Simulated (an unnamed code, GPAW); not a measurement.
**1T-MnI2 bilayer, AA in an electric field**

Wanted: the out-of-plane polarisability of 1T-MnI2 bilayer, AA.

Program: GPAW 26.7.0 and the unnamed code. Level of theory: unnamed-code plane waves; layer without images along its normal, relaxation of atoms and in-plane cell, with D3(BJ) dispersion, in the first sound run; inputs show where later runs differ. Results are calculated unless marked as measured.

## Step 1: The structure

The cell holds 6 atoms: 4 I and 2 Mn. Its edges and angles: a = 3.798 Å, b = 3.798 Å, c = 25.807 Å, α = 90.0°, β = 90.0°, γ = 120.0°. Regions: layer 1: 1T-MnI2, 3 atoms (2 I and 1 Mn); layer 2: 1T-MnI2, 3 atoms (2 I and 1 Mn). Vacuum lies along c.

Structure file:

```cif
data_structure
_symmetry_space_group_name_H-M 'P 1'
_symmetry_Int_Tables_number 1
_cell_length_a 3.7985
_cell_length_b 3.7985
_cell_length_c 25.8069
_cell_angle_alpha 90.000
_cell_angle_beta 90.000
_cell_angle_gamma 120.000
_cell_volume 322.46
loop_
_atom_site_label
_atom_site_type_symbol
_atom_site_fract_x
_atom_site_fract_y
_atom_site_fract_z
_atom_site_occupancy
I1 I 0.66667 0.33333 0.30999 1
Mn2 Mn 0.00000 0.00000 0.37303 1
I3 I 0.33333 0.66667 0.43606 1
I4 I 0.66667 0.33333 0.56394 1
Mn5 Mn 0.00000 0.00000 0.62697 1
I6 I 0.33333 0.66667 0.69001 1
```

## Step 2: Relaxation

Forces are removed first; all later runs use this geometry.

The input, input.yaml:

```yaml
crystal:
  lattice:
    - [3.798453, 0.0, 0.0]
    - [-1.8992265, 3.2895567931, 0.0]
    - [0.0, 0.0, 25.8068765921]
  atoms:
    - { symbol: I, position: [0.6666666667, 0.3333333333, 0.309994895] }
    - { symbol: Mn, position: [0.0, 0.0, 0.373029224], spin: 4.0 }
    - { symbol: I, position: [0.3333333333, 0.6666666667, 0.4360635529] }
    - { symbol: I, position: [0.6666666667, 0.3333333333, 0.5639364471] }
    - { symbol: Mn, position: [0.0, 0.0, 0.626970776], spin: -4.0 }
    - { symbol: I, position: [0.3333333333, 0.6666666667, 0.690005105] }
  periodic: [true, true, false]
magnetization:
  spin_polarized: true
kpoints:
  mp_grid: { grid: [9, 9, 1] }
hamiltonian:
  xc: pbe
  dispersion: d3bj
scf:
  occupations: { method: fermi_dirac, width: 0.05 }
relax:
  f_tol: 0.01
  max_steps: 90
  cell: {}
```

Launch:

```bash
$ dft run input.yaml --threads 4 --pin off --max-ram 8192MiB --backend cpu --events-out ev --progress --plain --runs-dir out
```

Numbers of over 12 decimals in the logs are rounded to 6 here.

Log:

```text
Warning: crystal.periodic: the lattice vector that does not repeat stood 0.000° off the slab's normal, 25.807 Å along it as the deck builds it. The run solves the slab on a vector along the normal, 43.414 Å long, with every atom where it was (on the deck's vector they left 16.00 Å outside them, and the widest stretch free of ions among them is 3.30 Å). A fractional position that the run reports is one of the run's ce [...]
crystal.periodic: the lattice vector that does not repeat stood 0.000° off the slab's normal, 25.807 Å along it as the deck builds it. The run solves the slab on a vector along the normal, 43.414 Å long, with every atom where it was (on the deck's vector they left 16.00 Å outside them, and the widest stretch free of ions among them is 3.30 Å). A fractional position that the run reports is one of the run's cell, which [...]
Engine: dft, x86_64-unknown-linux-gnu
Pseudopotentials: kind: paw
Pseudopotential: I, paw, valence charge 17, recommended cutoff 420 eV (normal), I.paw
Pseudopotential: Mn, paw, valence charge 15, recommended cutoff 420 eV (normal), Mn.paw
Functional definition: PBE
  parameter kappa = 0.804
  parameter beta = 0.066725
  exchange = pbe_x(kappa = kappa, mu = beta*pi^2/3)
  correlation = pbe_c(beta = beta)
Crystal: 6 atoms, lattice volume = 542.465 Å³
Basis set: ecut = 420 eV, 10621 PW (Γ), exchange–correlation on 54×54×600 points (8 copies of the dense FFT grid, shifted against one another)
Bands: 64, of which v1, the nominal top of the filled ones, is band 49 counted from 1 (48 counted from 0)
Symmetry: 6 space group operations
Space group: P3m1 (ITA 156), of the structure as read, at distance tolerance 8.2e-5 Å
Magnetic group: BNS 164.87 (UNI 1317), of the structure as read, at distance tolerance 8.2e-5 Å
k-points: 12 of 81 (time reversal used)
Non-local potential: I, projectors of the file, l = 0: 2, l = 1: 2, l = 2: 2, l = 3: 2
Non-local potential: Mn, projectors of the file, l = 0: 3, l = 1: 2, l = 2: 3, l = 3: 1
PAW form: soft (Blöchl's): semilocal exchange-correlation on the pseudo side does not see the compensation charge
PAW one-centre angular grid: I, 590 points (default); XC on 64 Gauss nodes
PAW one-centre angular grid: Mn, 590 points (default); XC on 64 Gauss nodes
Initial density: superposition of atomic densities (neutral atoms: chi_scale 0, normalization atom)
Starting moments: Σ|m| = 8 μB on 2 of 6 sites
Starting magnetic order: antiferromagnet; an inversion exchanges its spin sublattices: spin-degenerate at every k-point
Initial wavefunctions: pseudopotential atomic-orbital guess
Functional: x = pbe(κ = 0.804, μ = 0.219515), c = pbe(β = 0.066725)
iter 1 solved again at ethr=1.47e-3 eV; its pass at ethr=3.10e-3 eV (dr2=1.44e0 eV) is discarded
SCF iter   1: F=—  HF=-37851.000927 eV  |F-HF|=—  |Δ(HF+E_count)|=         —  Δρ=1.46e-2 (↑1.46e-2 ↓1.46e-2)  dr2=1.48e0  dr2_m=7.67e-1  M=0.000 μB ∫|m|=9.390 μB  β_m=0.30  ethr=1.47e-3  ⟨swp⟩=4.9  Hψ=12586  notcnv=0  defer=8
Mixer restart at iter 1: flushing history
preconditioner: auto → LDOS  [metal: Δε(μ)=0.120 eV  Ē_g=9.125 eV  σ=0.050 eV  W_gap=0.49  n_scr=94 (ndim 8)  ℏωp=10.3 eV  f_vac=0.687  D(μ)=2.85/eV (n_scr^D=12)]
spin=Collinear: LDOS preconditioning applied to the charge; magnetization (m = ρ↑ − ρ↓) channel mixes plain (no charge-response kernel on spin).
SCF iter   2: F=—  HF=-37851.712125 eV  |F-HF|=—  |Δ(HF+E_count)|=   7.11e-1  Δρ=9.98e-3 (↑9.93e-3 ↓9.98e-3)  dr2=2.93e-1  dr2_m=4.13e-1  M=-0.000 μB ∫|m|=9.563 μB  β_m=0.53  ethr=1.47e-3  ⟨swp⟩=5.1  Hψ=3003  notcnv=0  defer=34
SCF iter   3: F=—  HF=-37852.682769 eV  |F-HF|=—  |Δ(HF+E_count)|=         —  Δρ=3.03e-3 (↑3.03e-3 ↓2.98e-3)  dr2=3.89e-2  dr2_m=3.37e-2  M=-0.000 μB ∫|m|=9.838 μB  β_m=0.53  ethr=2.99e-4  ⟨swp⟩=4.8  Hψ=3920  notcnv=0  defer=154
SCF iter   4: F=—  HF=-37852.722949 eV  |F-HF|=—  |Δ(HF+E_count)|=   4.02e-2  Δρ=1.65e-3 (↑1.63e-3 ↓1.65e-3)  dr2=8.31e-3  dr2_m=1.19e-2  M=-0.000 μB ∫|m|=9.854 μB  β_m=0.68  ethr=3.97e-5  ⟨swp⟩=3.0  Hψ=3432  notcnv=0  defer=164
SCF iter   5: F=—  HF=-37852.741614 eV  |F-HF|=—  |Δ(HF+E_count)|=   1.87e-2  Δρ=5.37e-4 (↑5.37e-4 ↓5.37e-4)  dr2=1.47e-2  dr2_m=2.23e-4  M=0.000 μB ∫|m|=9.859 μB  β_m=0.59  ethr=8.48e-6  ⟨swp⟩=3.3  Hψ=3453  notcnv=0  defer=164
SCF iter   6: F=—  HF=-37852.738735 eV  |F-HF|=—  |Δ(HF+E_count)|=   2.88e-3  Δρ=1.17e-4 (↑1.11e-4 ↓1.17e-4)  dr2=3.03e-5  dr2_m=5.11e-5  M=-0.000 μB ∫|m|=9.866 μB  β_m=0.74  ethr=8.48e-6  ⟨swp⟩=3.0  Hψ=3062  notcnv=0  defer=164
SCF iter   7: F=—  HF=-37852.738907 eV  |F-HF|=—  |Δ(HF+E_count)|=   1.72e-4  Δρ=5.95e-5 (↑5.06e-5 ↓5.95e-5)  dr2=6.95e-5  dr2_m=6.62e-6  M=0.000 μB ∫|m|=9.867 μB  β_m=0.63  ethr=3.09e-8  ⟨swp⟩=4.0  Hψ=3612  notcnv=0  defer=164
SCF iter   8: F=—  HF=-37852.738901 eV  |F-HF|=—  |Δ(HF+E_count)|=   5.22e-6  Δρ=2.67e-5 (↑2.52e-5 ↓2.67e-5)  dr2=3.54e-6  dr2_m=2.50e-6  M=0.000 μB ∫|m|=9.868 μB  β_m=0.63  ethr=3.09e-8  ⟨swp⟩=2.9  Hψ=2770  notcnv=0  defer=164
SCF iter   9: F=—  HF=-37852.738903 eV  |F-HF|=—  |Δ(HF+E_count)|=   1.66e-6  Δρ=7.01e-6 (↑7.01e-6 ↓6.89e-6)  dr2=2.75e-7  dr2_m=1.91e-7  M=-0.000 μB ∫|m|=9.868 μB  β_m=0.74  ethr=3.61e-9  ⟨swp⟩=3.4  Hψ=3411  notcnv=0  defer=164
SCF iter  10: F=-37852.738903 eV  HF=-37852.738903 eV  |F-HF|=3.96e-8  |Δ(HF+E_count)|=   4.84e-7  Δρ=2.31e-6 (↑2.31e-6 ↓1.34e-6)  dr2=3.48e-8  dr2_m=1.07e-8  M=0.000 μB ∫|m|=9.868 μB  ethr=1.02e-10  ⟨swp⟩=4.8  Hψ=7372  notcnv=0
WARN: dispersion: an atom stands within reach of a switch of its C6 between two reference coordination numbers of its element: through that C6 alone, e_disp changes by 0.025 eV or more while the distances to its neighbours run over a stretch of 0.05 Å that contains this geometry (sites counted from 0 in the run's list of atoms or, in a supercell that it derives, in that cell's: here a list of 6) — site 1 (Mn): coordination number 5.776 (about 5.63 to 5.92 with every neighbour 0.05 Å farther or nearer), switch near 5.763 between the references 9.885 (weight 0.70) and 1.641 (weight 0.30), e_disp changing by some 0.18 eV; [rest of the remark cut]
SCF 1 converged in 10 iterations: F = -37852.738903 eV  dr2 = 3.48e-8
  greatest PAW one-centre occupation: 1.004 electrons in one spin orbital (limit 2), on the Mn atom at site 1 (counted from 0), in its partial waves of l = 1
[...]
relax step   7: F+E_penalty+E_count = -37853.69145751 eV  Δ(F+E_penalty+E_count) = -5.703e-5 eV  max|allowed force component| = 3.879e-3 eV/Å  Δτ_max = 0.0037 Å  P = +0.004 N/m  Ω = 623.566 Å³  energy of the carried Pulay correction = -4.808e-3 eV  fix = [c, alpha, beta]  reactions: c +0.000 N/m  (6 SCF iters, dr2 threshold 1.95e-8 eV, accepted)
[...]
relax step   8: F+E_penalty+E_count = -37853.69670864 eV  Δ(F+E_penalty+E_count) = -5.251e-3 eV  max|allowed force component| = 3.841e-3 eV/Å  Δτ_max = 0.0000 Å  P = +0.058 N/m  Ω = 623.566 Å³  fix = [c, alpha, beta]  reactions: c +0.000 N/m  stress off target by 5.78e-2 N/m on what of the cell is left free  SCF on the basis re-selected at this cell (its energy is not comparable with the rows above)  (14 SCF iters)
[...]
relax step   9: F+E_penalty+E_count = -37853.69670157 eV  Δ(F+E_penalty+E_count) = +7.072e-6 eV  max|allowed force component| = 1.703e-3 eV/Å  Δτ_max = 0.0008 Å  P = -0.004 N/m  Ω = 624.363 Å³  energy of the carried Pulay correction = -4.192e-5 eV  fix = [c, alpha, beta]  reactions: c -0.000 N/m  (7 SCF iters, dr2 threshold 2.13e-9 eV, accepted)
iter 1 solved again at ethr=2.15e-6 eV; its pass at ethr=3.10e-3 eV (dr2=2.11e-3 eV) is discarded
SCF iter   1: F=—  HF=-37853.693052 eV  |F-HF|=—  |Δ(HF+E_count)|=         —  Δρ=3.74e-5 (↑3.74e-5 ↓3.74e-5)  dr2=8.32e-7  dr2_m=1.41e-9  M=-0.000 μB ∫|m|=9.958 μB  β_m=0.65  ethr=2.15e-6  ⟨swp⟩=6.1  Hψ=14541  notcnv=0  defer=4
eigensolver tolerance schedule: the retry pair's looser diagonalisation over-reported the residual by 2530.78 of it (diagonalisation noise at an unbounded share of the residual, at the tolerance the schedule requests for it); recorded, not acted on — ethr = c·dr2/N_el stays at c = 1.0e-1
preconditioner: auto → Resta (q_TF=auto, 2.004 Å⁻¹)  ε∞=2.2  [insulator: Δε(μ)=1.019 eV  Ē_g=8.803 eV  σ=0.050 eV  W_gap=1.00  n_scr=104 (ndim 8)  ℏωp=9.6 eV  f_vac=0.685  D(μ)=0.00/eV (n_scr^D=0)  ε∞_Penn≈2.2  vacuum switching on, ρ_ref=5.6e-3 e/Å³]
spin=Collinear: Resta preconditioning applied to the charge; magnetization (m = ρ↑ − ρ↓) channel mixes plain (no charge-response kernel on spin).
SCF iter   2: F=—  HF=-37853.695907 eV  |F-HF|=—  |Δ(HF+E_count)|=   2.85e-3  Δρ=1.33e-5 (↑1.33e-5 ↓1.33e-5)  dr2=2.25e-7  dr2_m=5.74e-10  M=0.000 μB ∫|m|=9.958 μB  β_m=0.56  ethr=8.49e-10  ⟨swp⟩=5.4  Hψ=4746  notcnv=0  defer=8
SCF iter   3: F=—  HF=-37853.696466 eV  |F-HF|=—  |Δ(HF+E_count)|=   5.59e-4  Δρ=6.09e-6 (↑6.09e-6 ↓6.08e-6)  dr2=4.01e-8  dr2_m=4.70e-9  M=0.000 μB ∫|m|=9.958 μB  β_m=0.59  ethr=2.30e-10  ⟨swp⟩=3.1  Hψ=3228  notcnv=0  defer=10
SCF iter   4: F=—  HF=-37853.696718 eV  |F-HF|=—  |Δ(HF+E_count)|=   2.52e-4  Δρ=9.37e-7 (↑9.36e-7 ↓9.37e-7)  dr2=9.05e-10  dr2_m=6.94e-11  M=0.000 μB ∫|m|=9.958 μB  β_m=0.62  ethr=4.09e-11  ⟨swp⟩=4.0  Hψ=3297  notcnv=0  defer=12
SCF iter   5: F=—  HF=-37853.696741 eV  |F-HF|=—  |Δ(HF+E_count)|=   2.21e-5  Δρ=9.18e-8 (↑9.18e-8 ↓8.70e-8)  dr2=2.02e-10  dr2_m=7.62e-12  M=0.000 μB ∫|m|=9.958 μB  β_m=0.66  ethr=1.00e-12  ⟨swp⟩=4.5  Hψ=3868  notcnv=0  defer=22
SCF iter   6: F=—  HF=-37853.696741 eV  |F-HF|=—  |Δ(HF+E_count)|=   1.38e-8  Δρ=3.71e-8 (↑3.71e-8 ↓3.23e-8)  dr2=4.92e-11  dr2_m=2.66e-12  M=0.000 μB ∫|m|=9.958 μB  β_m=0.69  ethr=1.00e-12  ⟨swp⟩=2.0  Hψ=1949  notcnv=0  defer=22
SCF iter   7: F=—  HF=-37853.696741 eV  |F-HF|=—  |Δ(HF+E_count)|=   1.08e-9  Δρ=1.74e-8 (↑1.53e-8 ↓1.74e-8)  dr2=7.64e-12  dr2_m=7.72e-13  M=0.000 μB ∫|m|=9.958 μB  β_m=0.80  ethr=1.00e-12  ⟨swp⟩=1.7  Hψ=1582  notcnv=0  defer=22
iter 8 met the thresholds in force, and the SCF goes on: an eigenvalue changes by 1.30 meV, over its tolerance of 0.05 meV (output.eigenvalues, Limitations)
SCF iter   8: F=-37853.696741 eV  HF=-37853.696741 eV  |F-HF|=9.97e-10  |Δ(HF+E_count)|=   3.67e-9  Δρ=8.23e-9 (↑8.23e-9 ↓4.70e-9)  dr2=1.42e-12  dr2_m=1.41e-13  M=0.000 μB ∫|m|=9.958 μB  β_m=0.82  ethr=1.00e-12  ⟨swp⟩=7.0  Hψ=7519  notcnv=0
SCF iter   9: F=-37853.696741 eV  HF=-37853.696741 eV  |F-HF|=2.11e-10  |Δ(HF+E_count)|=   1.22e-9  Δρ=4.81e-9 (↑2.99e-9 ↓4.81e-9)  dr2=6.59e-13  dr2_m=2.41e-14  M=-0.000 μB ∫|m|=9.958 μB  ethr=1.00e-12  ⟨swp⟩=4.9  Hψ=5824  notcnv=0
SCF 10 converged in 9 iterations: F = -37853.696741 eV  dr2 = 6.59e-13
relax step  10: F+E_penalty+E_count = -37853.69674059 eV  Δ(F+E_penalty+E_count) = -3.903e-5 eV  max|allowed force component| = 1.705e-3 eV/Å  Δτ_max = 0.0000 Å  P = -0.004 N/m  Ω = 624.363 Å³  fix = [c, alpha, beta]  reactions: c -0.000 N/m  stress off target by 3.95e-3 N/m on what of the cell is left free  SCF on the basis re-selected at this cell (its energy is not comparable with the rows above)  (9 SCF iters)
basis re-selected at this cell: Δ(F+E_penalty+E_count) = -3.903e-5 eV, ΔP = -0.000 N/m vs the last step (what re-selecting the basis moved, of the pressure what is left beyond the Pulay correction that the steps carried, after the strain that the cell walked since its last selection, with what the two solves' SCF thresholds leave and, on support functions, any second-order correction that the steps lacked; it is no m [...]
SCF converged after 9 iterations
an eigenvalue changed by more than its tolerance at an iteration that met the thresholds in force, so the SCF went on 1 time: the last check found none over its tolerance
Magnetization: -0.0000 μB (49.0000 up, 49.0000 down)
Absolute magnetization: 9.9584 μB (∫|ρ↑−ρ↓|, with the PAW one-centre terms)
Spin contamination: 5.0139 ħ² per cell (⟨S²⟩ above its minimum at these occupations)
Per-site moments (μB) at R_I (Å): [(0.107420, 1.189034), (4.426633, 1.187708), (0.104866, 1.187708), (-0.104866, 1.187708), (-4.426633, 1.187708), (-0.107420, 1.189034)]
Free energy (F): -37853.696741 eV
Harris-Foulkes:  -37853.696741 eV  (|F-HF|=2.11e-10)
Internal energy: -37853.696734 eV  (E = F + TS)
E sigma→0 (E₀):  -37853.696737 eV
Entropy (-TS):   -0.000006 eV (-0.001 meV/atom)
Fermi energy:    -4.820117 eV
--- Per-component energies (eV) ---
  E_band       = -3386.368256
  E_kinetic    = 1352.800824
  E_local      = -413831.104178  (includes V_loc(G=0)·N_el)
  E_nonlocal   = 144.728200
  E_hartree    = 206015.847490
  E_xc         = -732.366915
  E_vxc        = -795.614693  (∫ρ·V_xc dr)
  E_paw        = -21881.627525  (= ΣΔE_a)
  E_vpaw       = -2288.873519  (= ΣTr[D̂ρ^β])
  E_aug_tail   = -0.000029  (compensation charges beyond the density's cutoff)
  E_ewald      = 191079.866536
  E_disp       = -1.841137  (pairwise vdW)
  E_smearing   = -0.000006  (= −TS)
  E_closure    = 0.000000  (closes the sum)
  Σ components = -37853.696741   (vs F -37853.696741, Δ=0.00e0)
--- Forces (eV/Å), atoms counted from 1 ---
  atom   1  I      0.00000000    -0.00000000     0.00170337
  atom   2  Mn     0.00000000    -0.00000000     0.00018421
  atom   3  I     -0.00000000     0.00000000    -0.00152361
  atom   4  I      0.00000000    -0.00000000     0.00152198
  atom   5  Mn    -0.00000000     0.00000000    -0.00018076
  atom   6  I     -0.00000000     0.00000000    -0.00170521
  max |Σ_I F_I| component: 1.47e-8 eV/Å
--- 2D stress c σ (N/m, compression-positive) ---
       -0.003952       0.000000      -0.000000
       -0.000000      -0.003952      -0.000000
       -0.000000      -0.000000      -0.000000
  P = ½ c Tr σ = -0.0040 N/m
--- Relaxed structure (8 steps of the walk, 8 accepted, 2 SCFs on fresh bases) ---
  F+E_penalty+E_count = -37853.69674059 eV   max|allowed force component| = 1.705e-3 eV/Å   (the final SCF, on the basis selected at the relaxed cell)
  cell:  # Å, volume = 624.3631 Å³
    - [4.075113, 0, 0]
    - [-2.037556, 3.529151, 0]
    - [0, 0, 43.413753]
  atoms:
    - { symbol: I, position: [0.666667, 0.333333, 0.181470] }
    - { symbol: Mn, position: [0, 0, 0.219830] }
    - { symbol: I, position: [0.333333, 0.666667, 0.258061] }
    - { symbol: I, position: [0.666667, 0.333333, 0.336379] }
    - { symbol: Mn, position: [0, 0, 0.374610] }
    - { symbol: I, position: [0.333333, 0.666667, 0.412970] }
```

Elapsed: 2.5 min, on 4 threads of Intel Xeon Platinum 8488C (Sapphire Rapids), shared host; peak memory 1.8 GiB.

The steps of the relaxation:

```csv
step,energy less that of the first step (eV),largest force component (eV/Å),volume (Å³)
1,0.0000,2.9078,542.46
2,-0.6351,0.8595,571.78
3,-0.9398,0.0695,608.71
4,-0.9492,0.0643,619.39
5,-0.9517,0.0410,621.24
6,-0.9525,0.0177,623.47
7,-0.9526,0.0039,623.57
8*,-0.9578,0.0038,623.57
9,-0.9578,0.0017,624.36
10*,-0.9578,0.0017,624.36
```

Relaxation steps marked * repeat the geometry before them on a plane-wave basis chosen anew for their cell, so energy and pressure can jump there.

The run keeps the 6 symmetry operations that it works with, so distortions that break them were not tested.

```csv
cell as run,before,after,change
a (Å),3.798,4.075,+7.3 %
b (Å),3.798,4.075,+7.3 %
```

The atoms that moved most (Å, along periodic axes as changes of fractional coordinates times the final cell, across vacuum about the mean position):

```csv
atom,dx,dy,dz,length
I6,0.000,0.000,0.122,0.122
I1,0.000,0.000,-0.122,0.122
Mn2,0.000,0.000,-0.083,0.083
Mn5,0.000,0.000,0.083,0.083
I4,0.000,0.000,0.050,0.050
I3,0.000,0.000,-0.050,0.050
```

Final coordinates:

```xyz
6
Lattice="4.0751 0.0000 0.0000 -2.0376 3.5292 0.0000 0.0000 0.0000 43.4138" Properties=species:S:1:pos:R:3
I     2.0376    1.1764    7.8783
Mn    0.0000    0.0000    9.5436
I     0.0000    2.3528   11.2034
I     2.0376    1.1764   14.6035
Mn    0.0000    0.0000   16.2632
I     0.0000    2.3528   17.9286
```

This step gave:

* free energy: -37853.6967 eV
* gap by band count: 1.019 eV
* absolute magnetization: 9.958 μB
* site moments: 0.1074, 4.427, 0.1049, -0.1049, -4.427, -0.1074 μB
* symmetry operations: 6

Site moment by atom:

```csv
atom,site moment (μB)
I1,0.11
Mn2,4.43
I3,0.10
I4,-0.10
Mn5,-4.43
I6,-0.11
```

The relaxation lowered the energy of the cell by 0.958 eV.

(Continued in part 2 of 3.)

[Logs are printed without paths, hosts, clocks, repeated set-up lines and the standing remarks that a program may print on its own settings, such as how far it seeks lower states.]

[Hosts, paths, dates, database ids (printed as entryN), source tags and the programs' standing remarks are cut or masked in the printed files.]
